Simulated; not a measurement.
# Calculated records

```json
{"subject": "A hypothetical structure for CdH2S2", "lattice_ang": [[4.1254, -0.0, 0.0], [-2.0627, 3.5727, -0.0], [0.0, -0.0, 5.6527]], "atoms": [["Cd", 0.0, 1.0, 1.0], ["S", 0.3333, 0.6667, 0.2207], ["S", 0.6667, 0.3333, 0.7793], ["H", 0.3333, 0.6667, 0.4617], ["H", 0.6667, 0.3333, 0.5383]], "method": "DFT, PBEsol, plane-wave PAW, files of the set soft_1, scalar-relativistic, no spin, cell and ions relaxed at zero pressure; PAW set soft_1", "program": "unnamed code", "settings": "cutoff 420 eV, 8×8×5 k-mesh, Fermi-Dirac occupations, smearing width 0.05 eV, PAW set soft 1", "cost": "1 run, 14 s in all on 4 threads of Arm Neoverse N1, shared host (the runs of this entry)", "results": {"space_group_relaxed": "P-3m1", "conventional_cell": "a = 4.125, b = 4.125, c = 5.653 Å; α = 90.0°, β = 90.0°, γ = 120.0°", "volume_per_atom": "16.66 Å³ (guess 16.32)"}}
```

[Logs are printed without paths, hosts, clocks, repeated set-up lines and the standing remarks that a program may print on its own settings, such as how far it seeks lower states.]

[Hosts, paths, dates, database ids (printed as entryN), source tags and the programs' standing remarks are cut or masked in the printed files.]
